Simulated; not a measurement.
# HfSeS monolayer, Janus under uniaxial strain along a, the zigzag direction, with the width clamped

Aim: how do the optical modes of HfSeS monolayer, Janus shift and split under this strain?

Program: an electronic-structure code. Level of theory: DFT LDA, scalar-relativistic, plane waves, PAW; PAW set soft_1. Results are calculated unless marked as measured.

This is a report of a sequence of runs, with most program output left out.

## Step 1: The structure

The cell holds 3 atoms: 1 Hf, 1 S and 1 Se. Its edges and angles: a = 3.720 Å, b = 3.720 Å, c = 30.000 Å, α = 90.0°, β = 90.0°, γ = 120.0°. Vacuum lies along c. The height across the vacuum is the one that the program set for its solve, not the one typed.

## Step 2: A rough relaxation first

A rough relaxation comes first, because large forces or stress need no tight tolerances yet. The program lengthens the typed cell of 20.0 Å along the normal to 30.0 Å, as its cut-off of the electrostatics needs, and moves no atom.

The input, input.yaml:

```yaml
crystal:
  lattice:
    - [3.72, 0.0, 0.0]
    - [-1.86, 3.22161, 0.0]
    - [0.0, 0.0, 20.0]
  atoms:
    - { symbol: Hf, position: [0.0, 0.0, 0.5] }
    - { symbol: S, position: [0.333333, 0.666667, 0.575] }
    - { symbol: Se, position: [0.666667, 0.333333, 0.42] }
  periodic: [true, true, false]
kpoints:
  mp_grid: { grid: [6, 6, 1] }
hamiltonian:
  xc: lda
  pseudopotentials: { kind: paw, paw: { folder: soft_1 }, xc_functional: pbe }
scf:
  occupations: { method: gaussian, width: 0.1 }
output:
  forces: true
  stress: true
  eigenvalues: true
relax:
  adjacent_minimum: "off"
  f_tol: 0.05
  max_steps: 80
  cell: { stress_2d_tol: 0.02 }
```

Command:

```bash
$ dft run input.yaml --threads 8 --pin off --max-ram 16384MiB --backend cpu --events-out ev --progress --plain --runs-dir out
```

Wall time 8.2 s (8 threads of Arm Neoverse V1, shared host); peak memory 0.76 GiB; 58 s of CPU time.

Relaxation path:

```
step  energy less that of the first step (eV)  largest force component (eV/Å)  volume (Å³)
   1                                   0.0000                          1.4993       359.53
   2                                  -0.0839                          1.1426       351.86
   3                                  -0.1780                          0.1137       345.89
   4                                  -0.1808                          0.0732       342.72
   5                                  -0.1811                          0.0082       341.89
  6*                                  -0.1804                          0.0083       341.89
```

Relaxation steps marked * repeat the geometry before them on a plane-wave basis chosen anew for their cell, so energy and pressure can jump there.

Forces are held to the 6 operations that the run works with; a distortion that breaks them can't arise in this run.

```
cell as run  before  after  change
      a (Å)   3.720  3.628  -2.5 %
      b (Å)   3.720  3.628  -2.5 %
```

The atoms that moved most (Å, along periodic axes as changes of fractional coordinates times the final cell, across vacuum about the mean position):

```
atom     dx     dy      dz  length
  S2  0.000  0.000  -0.080   0.080
 Hf1  0.000  0.000   0.043   0.043
 Se3  0.000  0.000   0.037   0.037
```

Final coordinates:

```
Hf S Se
1.0
     3.62757    0.00000    0.00000
    -1.81379    3.14157    0.00000
     0.00000    0.00000   30.00000
Hf S Se
1 1 1
Direct
  0.00000 0.00000 0.33476
  0.33333 0.66667 0.38068
  0.66667 0.33333 0.28122
```

Numbers from this step:

```yaml
gap_on_the_k_mesh: 0.5469 eV
area_per_atom: 3.799 Å²
```

The relaxation ends with a largest force component of 0.0083 eV/Å.

## Step 3: Relaxation

Harmonic phonons are second derivatives at a point where the forces vanish, and they are wanted at zero stress, so atoms and cell are relaxed first.

The input, input.yaml:

```yaml
crystal:
  lattice:
    - [3.6275708007, 0.0, 0.0]
    - [-1.8137854004, 3.1415684674, 0.0]
    - [0.0, 0.0, 30.0]
  atoms:
    - { symbol: Hf, position: [0.0, 0.0, 0.3347617967] }
    - { symbol: S, position: [0.3333333333, 0.6666666667, 0.3806824405] }
    - { symbol: Se, position: [0.6666666667, 0.3333333333, 0.2812224295] }
  periodic: [true, true, false]
kpoints:
  mp_grid: { grid: [12, 12, 1] }
hamiltonian:
  xc: lda
  pseudopotentials: { kind: paw, paw: { folder: soft_1 }, xc_functional: pbe }
scf:
  occupations: { method: gaussian, width: 0.02 }
output:
  forces: true
  stress: true
  eigenvalues: true
  write_density: true
  write_potential: true
  elf: true
  volumetric_format: npy
relax:
  adjacent_minimum: "off"
  f_tol: 0.005
  max_steps: 80
  cell: { stress_2d_tol: 0.02 }
```

Run time: 24 s. Hardware: 8 threads; peak memory 0.9 GiB.

Relaxation path:

```
step  energy less that of the first step (eV)  largest force component (eV/Å)  volume (Å³)
   1                                   0.0000                          0.0277       341.89
   2                                  -0.0003                          0.0654       340.08
   3                                  -0.0005                          0.0149       340.41
   4                                  -0.0005                          0.0053       340.33
   5                                  -0.0005                          0.0001       340.29
  6*                                  -0.0004                          0.0001       340.29
```

Relaxation steps marked * repeat the geometry before them on a plane-wave basis chosen anew for their cell, so energy and pressure can jump there.

Forces are held to the 6 operations that the run works with; a distortion that breaks them can't arise in this run.

```
cell as run  before  after  change
      a (Å)   3.628  3.619  -0.2 %
      b (Å)   3.628  3.619  -0.2 %
```

Final coordinates:

```cif
data_structure
_symmetry_space_group_name_H-M 'P 1'
_symmetry_Int_Tables_number 1
_cell_length_a 3.6191
_cell_length_b 3.6191
_cell_length_c 30.0000
_cell_angle_alpha 90.000
_cell_angle_beta 90.000
_cell_angle_gamma 120.000
_cell_volume 340.29
loop_
_atom_site_label
_atom_site_type_symbol
_atom_site_fract_x
_atom_site_fract_y
_atom_site_fract_z
_atom_site_occupancy
Hf1 Hf 0.00000 0.00000 0.33478 1
S2 S 0.33333 0.66667 0.38086 1
Se3 Se 0.66667 0.33333 0.28103 1
```

This step gave:

```yaml
gap_on_the_k_mesh: 0.5244 eV
area_per_atom: 3.781 Å²
```

Valence density in the ac plane at fractional y = 0.333, with atoms of Se within 0.2 Å of it. It is the smooth field of the valence electrons, not physical close to the nuclei.

Values in e/Å³, 24 rows by 14 columns, each cell a mean:
```
 0  0  0  0  0  0  0  0  0  0  0  0  0  0
 0  0  0  0  0  0  0  0  0  0  0  0  0  0
 0  0  0  0  0  0  0  0  0  0  0  0  0  0
 0  0  0  0  0  0  0  0  0  0  0  0  0  0
 0  0  0  0  0  0  0  0  0  0  0  0  0  0
 0  0  0  0  0  0  0  0  0  0  0  0  0  0
 0  0  0  0  0  0  0  0  0  0  0  0  0  0
 0  0  0  0  0  0  0  0  0  0  0  0  0  0
 0  0  0  0  0  0  0  0  0  0  0  0  0  0
 0  0  0  0  0  0  0  0  0  0  0  0  0  0
 0  0  0  0  0  0  0  0  0  0  0  0  0  0
 0  0  0  0  0  0  0  0  0  0  0  0  0  0
 0  0  0  0  0  0  0  0  0  0  0  0  0  0
 0  0  0  0  0  0  0  0  0  0  0  0  0  0
 0  0  0  0  0  0  0  0  0  0  0  0  0  0
 0  0  0  0  0  0  0  0  0  0  0  0  0  0
 0  0  0  0  0  0  0  1  2  4  3  1  1  0
 0  0  0  0  0  0  1  2  9 19 14  3  1  0
 0  0  0  0  0  0  0  0  0  0  0  0  0  0
 0  0  0  0  0  0  0  0  0  0  0  0  0  0
 0  0  0  0  0  0  0  0  0  0  0  0  0  0
 0  0  0  0  0  0  0  0  0  0  0  0  0  0
 0  0  0  0  0  0  0  0  0  0  0  0  0  0
 0  0  0  0  0  0  0  0  0  0  0  0  0  0
```
Columns run along a (3.6 Å), rows up along c (30.0 Å). Atoms in or near the plane, at fractional coordinates: Se at (0.67, 0.28).

Electrostatic potential energy in the ac plane at fractional y = 0.333, with atoms of Se within 0.2 Å of it. With pseudopotentials it is smooth inside the atoms' cores, unlike the true potential.

Ten even steps from '_' (-12 eV) to '@' (0 eV), each cell a mean:
```
@@@@@@@@@@@@@@@@@@@@@@@@@@@@
@@@@@@@@@@@@@@@@@@@@@@@@@@@@
@@@@@@@@@@@@@@@@@@@@@@@@@@@@
@@@@@@@@@@@@@@@@@@@@@@@@@@@@
@@@@@@@@@@@@@@@@@@@@@@@@@@@@
@@@@@@@@@@@@@@@@@@@@@@@@@@@@
@@@@@@@@@@@@@@@@@@@@@@@@@@@@
@@@@@@@@@@@@@@@@@@@@@@@@@@@@
@@@@@@@@@@@@@@@@@@@@@@@@@@@@
@@@@@@@@@@@@@@@@@@@@@@@@@@@@
@@@@@@@@@@@@@@@@@@@@@@@@@@@@
@@@@@@@@@@@@@@@@@@@@@@@@@@@@
@@@@@@@@@@@@@@@@@@@@@@@@@@@@
@@@@@@@@@@@@@@@@@@@@@@@@@@@@
**++==++**##%%%%@@@@@@@@%%##
..______..--++**########++==
--::::::----::....::::..::::
**%%%%%%##==..__--====____::
@@@@@@@@@@@@@@%%%%%%%%%%@@@@
@@@@@@@@@@@@@@@@@@@@@@@@@@@@
@@@@@@@@@@@@@@@@@@@@@@@@@@@@
@@@@@@@@@@@@@@@@@@@@@@@@@@@@
@@@@@@@@@@@@@@@@@@@@@@@@@@@@
@@@@@@@@@@@@@@@@@@@@@@@@@@@@
```
Columns run along a (3.6 Å; values clipped at the 3rd and 97th percentile), rows up along c (30.0 Å). Atoms in or near the plane, at fractional coordinates: Se at (0.67, 0.28).

ELF in the ac plane at fractional y = 0.333, with atoms of Se within 0.2 Å of it. It is the smooth field of the valence electrons, not physical close to the nuclei.

Values, 24 rows by 14 columns, each cell a mean:
```
0.00 0.00 0.00 0.00 0.00 0.00 0.00 0.00 0.00 0.00 0.00 0.00 0.00 0.00
0.00 0.00 0.00 0.00 0.00 0.00 0.00 0.00 0.00 0.00 0.00 0.00 0.00 0.00
0.00 0.00 0.00 0.00 0.00 0.00 0.00 0.00 0.00 0.00 0.00 0.00 0.00 0.00
0.00 0.00 0.00 0.00 0.00 0.00 0.00 0.00 0.00 0.00 0.00 0.00 0.00 0.00
0.00 0.00 0.00 0.00 0.00 0.00 0.00 0.00 0.00 0.00 0.00 0.00 0.00 0.00
0.00 0.00 0.00 0.00 0.00 0.00 0.00 0.00 0.00 0.00 0.00 0.00 0.00 0.00
0.00 0.00 0.00 0.00 0.00 0.00 0.00 0.00 0.00 0.00 0.00 0.00 0.00 0.00
0.00 0.00 0.00 0.00 0.00 0.00 0.00 0.00 0.00 0.00 0.00 0.00 0.00 0.00
0.00 0.00 0.00 0.00 0.00 0.00 0.00 0.00 0.00 0.00 0.00 0.00 0.00 0.00
0.00 0.00 0.00 0.00 0.00 0.00 0.00 0.00 0.00 0.00 0.00 0.00 0.00 0.00
0.00 0.00 0.00 0.00 0.00 0.00 0.00 0.00 0.00 0.00 0.00 0.00 0.00 0.00
0.00 0.00 0.00 0.00 0.00 0.00 0.00 0.00 0.00 0.00 0.00 0.00 0.00 0.00
0.00 0.01 0.01 0.01 0.01 0.00 0.00 0.00 0.00 0.00 0.00 0.00 0.00 0.00
0.19 0.27 0.30 0.29 0.23 0.14 0.06 0.02 0.01 0.00 0.00 0.01 0.03 0.09
0.67 0.76 0.79 0.77 0.71 0.56 0.33 0.15 0.05 0.03 0.03 0.09 0.24 0.46
0.28 0.33 0.35 0.34 0.30 0.25 0.20 0.18 0.17 0.17 0.17 0.16 0.18 0.23
0.35 0.20 0.13 0.16 0.28 0.46 0.61 0.66 0.61 0.56 0.59 0.65 0.63 0.53
0.58 0.29 0.12 0.20 0.47 0.71 0.79 0.74 0.58 0.48 0.52 0.69 0.78 0.77
0.16 0.05 0.01 0.03 0.10 0.28 0.47 0.57 0.64 0.66 0.65 0.61 0.52 0.37
0.00 0.00 0.00 0.00 0.00 0.01 0.03 0.05 0.07 0.08 0.08 0.06 0.04 0.02
0.00 0.00 0.00 0.00 0.00 0.00 0.00 0.00 0.00 0.00 0.00 0.00 0.00 0.00
0.00 0.00 0.00 0.00 0.00 0.00 0.00 0.00 0.00 0.00 0.00 0.00 0.00 0.00
0.00 0.00 0.00 0.00 0.00 0.00 0.00 0.00 0.00 0.00 0.00 0.00 0.00 0.00
0.00 0.00 0.00 0.00 0.00 0.00 0.00 0.00 0.00 0.00 0.00 0.00 0.00 0.00
```
Columns run along a (3.6 Å), rows up along c (30.0 Å). Atoms in or near the plane, at fractional coordinates: Se at (0.67, 0.28).

## Step 4: Tight relaxation

Phonons need small forces and stress, so the relaxation is finished with tight tolerances on 12×12×1 k points.

input.yaml, the sections that differ from step 3:

```yaml
crystal:
  lattice:
    - [3.6190735974, 0.0, 0.0]
    - [-1.8095367987, 3.1342096735, 0.0]
    - [0.0, 0.0, 30.0]
  atoms:
    - { symbol: Hf, position: [0.0, 0.0, 0.3347765706] }
    - { symbol: S, position: [0.3333333333, 0.6666666667, 0.380857134] }
    - { symbol: Se, position: [0.6666666667, 0.3333333333, 0.2810329621] }
  periodic: [true, true, false]
scf:
  occupations: { method: fixed }
relax:
  adjacent_minimum: "off"
  f_tol: 0.001
  max_steps: 60
  cell: { stress_2d_tol: 0.002 }
# kpoints, hamiltonian, output: as in step 3
```

It took 9.1 s on 8 threads; peak memory 0.87 GiB; 67 s of CPU time.

Little changed from the start: no atom moved by 0.005 Å and no cell edge by 0.1 %.

Valence density in the ac plane at fractional y = 0.000, with atoms of Hf within 0.2 Å of it. It is the smooth field of the valence electrons, not physical close to the nuclei.

Ten steps, logarithmic in the rise over the least value, from '0' (0 e/Å³) to '9' (22 e/Å³), each cell a mean:
```
00000000000000
00000000000000
00000000000000
00000000000000
00000000000000
00000000000000
00000000000000
00000000000000
00000000000000
00000000000000
00000000000000
00000000000000
00000000000000
00000000000000
00001111111000
98632111112479
87521111112357
00001111111000
00000000000000
00000000000000
00000000000000
00000000000000
00000000000000
00000000000000
```
Columns run along a (3.6 Å), rows up along c (30.0 Å). Atoms in or near the plane, at fractional coordinates: Hf at (0.00, 0.33).

ELF in the ac plane at fractional y = 0.000, with atoms of Hf within 0.2 Å of it. It is the smooth field of the valence electrons, not physical close to the nuclei.

Values, 24 rows by 14 columns, each cell a mean:
```
0.00 0.00 0.00 0.00 0.00 0.00 0.00 0.00 0.00 0.00 0.00 0.00 0.00 0.00
0.00 0.00 0.00 0.00 0.00 0.00 0.00 0.00 0.00 0.00 0.00 0.00 0.00 0.00
0.00 0.00 0.00 0.00 0.00 0.00 0.00 0.00 0.00 0.00 0.00 0.00 0.00 0.00
0.00 0.00 0.00 0.00 0.00 0.00 0.00 0.00 0.00 0.00 0.00 0.00 0.00 0.00
0.00 0.00 0.00 0.00 0.00 0.00 0.00 0.00 0.00 0.00 0.00 0.00 0.00 0.00
0.00 0.00 0.00 0.00 0.00 0.00 0.00 0.00 0.00 0.00 0.00 0.00 0.00 0.00
0.00 0.00 0.00 0.00 0.00 0.00 0.00 0.00 0.00 0.00 0.00 0.00 0.00 0.00
0.00 0.00 0.00 0.00 0.00 0.00 0.00 0.00 0.00 0.00 0.00 0.00 0.00 0.00
0.00 0.00 0.00 0.00 0.00 0.00 0.00 0.00 0.00 0.00 0.00 0.00 0.00 0.00
0.00 0.00 0.00 0.00 0.00 0.00 0.00 0.00 0.00 0.00 0.00 0.00 0.00 0.00
0.00 0.00 0.00 0.00 0.00 0.00 0.00 0.00 0.00 0.00 0.00 0.00 0.00 0.00
0.00 0.00 0.00 0.00 0.00 0.00 0.00 0.00 0.00 0.00 0.00 0.00 0.00 0.00
0.00 0.00 0.00 0.00 0.00 0.01 0.01 0.01 0.01 0.00 0.00 0.00 0.00 0.00
0.01 0.01 0.02 0.06 0.13 0.21 0.28 0.30 0.26 0.19 0.11 0.05 0.02 0.01
0.05 0.07 0.15 0.35 0.56 0.70 0.75 0.76 0.74 0.67 0.53 0.28 0.12 0.06
0.68 0.65 0.55 0.34 0.24 0.34 0.46 0.50 0.43 0.30 0.24 0.41 0.58 0.66
0.49 0.47 0.41 0.32 0.33 0.44 0.53 0.56 0.51 0.41 0.31 0.34 0.43 0.48
0.07 0.09 0.19 0.39 0.57 0.68 0.72 0.73 0.71 0.66 0.54 0.32 0.16 0.08
0.01 0.01 0.02 0.07 0.14 0.23 0.31 0.33 0.29 0.21 0.12 0.05 0.02 0.01
0.00 0.00 0.00 0.00 0.00 0.01 0.01 0.01 0.01 0.01 0.00 0.00 0.00 0.00
0.00 0.00 0.00 0.00 0.00 0.00 0.00 0.00 0.00 0.00 0.00 0.00 0.00 0.00
0.00 0.00 0.00 0.00 0.00 0.00 0.00 0.00 0.00 0.00 0.00 0.00 0.00 0.00
0.00 0.00 0.00 0.00 0.00 0.00 0.00 0.00 0.00 0.00 0.00 0.00 0.00 0.00
0.00 0.00 0.00 0.00 0.00 0.00 0.00 0.00 0.00 0.00 0.00 0.00 0.00 0.00
```
Columns run along a (3.6 Å), rows up along c (30.0 Å). Atoms in or near the plane, at fractional coordinates: Hf at (0.00, 0.33).

Electrostatic potential energy in the ac plane at fractional y = 0.000, with atoms of Hf within 0.2 Å of it. With pseudopotentials it is smooth inside the atoms' cores, unlike the true potential.

Ten even steps from '_' (-19 eV) to '@' (0 eV), each cell a mean:
```
@@@@@@@@@@@@@@@@@@@@@@@@@@@@
@@@@@@@@@@@@@@@@@@@@@@@@@@@@
@@@@@@@@@@@@@@@@@@@@@@@@@@@@
@@@@@@@@@@@@@@@@@@@@@@@@@@@@
@@@@@@@@@@@@@@@@@@@@@@@@@@@@
@@@@@@@@@@@@@@@@@@@@@@@@@@@@
@@@@@@@@@@@@@@@@@@@@@@@@@@@@
@@@@@@@@@@@@@@@@@@@@@@@@@@@@
@@@@@@@@@@@@@@@@@@@@@@@@@@@@
@@@@@@@@@@@@@@@@@@@@@@@@@@@@
@@@@@@@@@@@@@@@@@@@@@@@@@@@@
@@@@@@@@@@@@@@@@@@@@@@@@@@@@
@@@@@@@@@@@@@@@@@@@@@@@@@@@@
@@@@@@@@@@@@@@@@@@@@@@@@@@@@
####%%%%%%##########%%%%####
______..--**####**++::______
......::==****##****==::....
%%%%%%%%%%##******##%%%%%%%%
@@@@@@@@@@@@@@@@@@@@@@@@@@@@
@@@@@@@@@@@@@@@@@@@@@@@@@@@@
@@@@@@@@@@@@@@@@@@@@@@@@@@@@
@@@@@@@@@@@@@@@@@@@@@@@@@@@@
@@@@@@@@@@@@@@@@@@@@@@@@@@@@
@@@@@@@@@@@@@@@@@@@@@@@@@@@@
```
Columns run along a (3.6 Å; values clipped at the 3rd and 97th percentile), rows up along c (30.0 Å). Atoms in or near the plane, at fractional coordinates: Hf at (0.00, 0.33).

The largest force component left is 0.22 meV/Å, within the tolerances set.

## Step 5: Zone-centre response at rest

Phonons follow from the second derivative of the energy, found here by linear response.

The modes at rest are the reference of the series.

Changes to input.yaml since step 4:

```diff
@@ -18,13 +18,4 @@
 output:
-  forces: true
-  stress: true
   eigenvalues: true
-  write_density: true
-  write_potential: true
-  elf: true
-  volumetric_format: npy
-relax:
-  adjacent_minimum: "off"
-  f_tol: 0.001
-  max_steps: 60
-  cell: { stress_2d_tol: 0.002 }
+phonons:
+  method: dfpt
```

It took 59 s on 8 threads; peak memory 1.8 GiB; 7.3 min of CPU time.

This step gave:

| Property | Result |
| --- | --- |
| sum-rule residual before enforcement | 1.78e-4 eV/Å² |
| point group | 3m |
| highest optical mode at the zone centre (no LO-TO term) | 312.2 cm⁻¹ |
| lowest optical zone-centre mode | 109.1 cm⁻¹ |

Without the LO-TO term. Patterns of degenerate modes are one choice out of their space. The modes at Γ (shares of kinetic energy by element, %):

```csv
mode,frequency (cm⁻¹),symmetry,Hf %,S %,Se %
1,0.0,acoustic,62,11,27
2,0.0,acoustic,62,11,27
3,0.0,acoustic,62,11,27
4,109.1,E,35,3,62
5,109.1,E,35,3,62
6,222.7,A1,24,3,73
7,230.7,E,3,86,11
8,230.7,E,3,86,11
9,312.2,A1,14,86,0
```

Displacements in mode 4 (109.1 cm⁻¹), the largest set to 1:
```
Hf1  0.00 -0.50  0.00
S2   0.00  0.34  0.00
Se3  0.00  1.00  0.00
```

Displacements in mode 9 (312.2 cm⁻¹), the largest set to 1:
```
Hf1  0.00  0.00 -0.17
S2   0.00  0.00  1.00
Se3  0.00  0.00 -0.01
```

Before it was imposed, the acoustic sum rule was missed by 1.8e-4 eV/Å². Small misses are needed for a sound result but don't prove that mesh and cutoff are converged. The lowest optical mode is real, 109 cm⁻¹.

## Step 6: A member of the series: uniaxial strain of +5 % along a, the zigzag direction, with the width clamped

The cell takes a uniaxial strain of +5 % along a, the zigzag direction, with the width clamped. The cell is held, and the atoms relax in it.

input.yaml, the sections that differ from step 5:

```yaml
crystal:
  lattice:
    - [3.8000272774, 0.0, 0.0]
    - [-1.9000136387, 3.1342096735, 0.0]
    - [0.0, 0.0, 30.0]
  atoms:
    - { symbol: Hf, position: [-0.0006905394, -0.0013810787, 0.3348492213] }
    - { symbol: S, position: [0.3367589032, 0.6735178063, 0.379709648] }
    - { symbol: Se, position: [0.6639316362, 0.3278632724, 0.2821077974] }
  periodic: [true, true, false]
scf:
  occupations: { method: gaussian, width: 0.02 }
output:
  forces: true
  stress: true
  eigenvalues: true
relax:
  adjacent_minimum: "off"
  f_tol: 0.001
  max_steps: 60
# kpoints, hamiltonian: as in step 5
# phonons: removed
```

Elapsed: 34 s, on 8 threads; peak memory 1.1 GiB.

Step by step:

| step | energy less that of the first step (eV) | largest force component (eV/Å) |
| --- | --- | --- |
| 1 | 0.0000 | 0.0953 |
| 2 | 0.0013 | 0.1877 |
| 3 | -0.0009 | 0.0124 |
| 4 | -0.0009 | 0.0062 |
| 5 | -0.0009 | 0.0002 |
| 6 | -0.0009 | 0.0002 |

Relaxation step 2 was tried and not accepted.

The run keeps the 2 symmetry operations that it works with, so distortions that break them were not tested.

The atoms that moved most (Å):

| atom | dx | dy | dz | length |
| --- | --- | --- | --- | --- |
| S2 | 0.000 | 0.005 | -0.009 | 0.010 |
| Se3 | 0.000 | -0.004 | 0.008 | 0.009 |

Final coordinates:

```cif
data_structure
_symmetry_space_group_name_H-M 'P 1'
_symmetry_Int_Tables_number 1
_cell_length_a 3.8000
_cell_length_b 3.6651
_cell_length_c 30.0000
_cell_angle_alpha 90.000
_cell_angle_beta 90.000
_cell_angle_gamma 121.225
_cell_volume 357.30
loop_
_atom_site_label
_atom_site_type_symbol
_atom_site_fract_x
_atom_site_fract_y
_atom_site_fract_z
_atom_site_occupancy
Hf1 Hf 0.99912 0.99824 0.33487 1
S2 S 0.33756 0.67512 0.37942 1
Se3 Se 0.66332 0.32664 0.28238 1
```

This step gave:

| Quantity | Value |
| --- | --- |
| gap on the k-mesh | 0.7028 eV |
| area per atom | 3.97 Å² |

The largest force component left is 0.22 meV/Å.

(Continued in part 2 of 2.)

[Logs are printed without paths, hosts, clocks, repeated set-up lines and the standing remarks that a program may print on its own settings, such as how far it seeks lower states.]

[Hosts, paths, dates, database ids (printed as entryN), source tags and the programs' standing remarks are cut or masked in the printed files.]
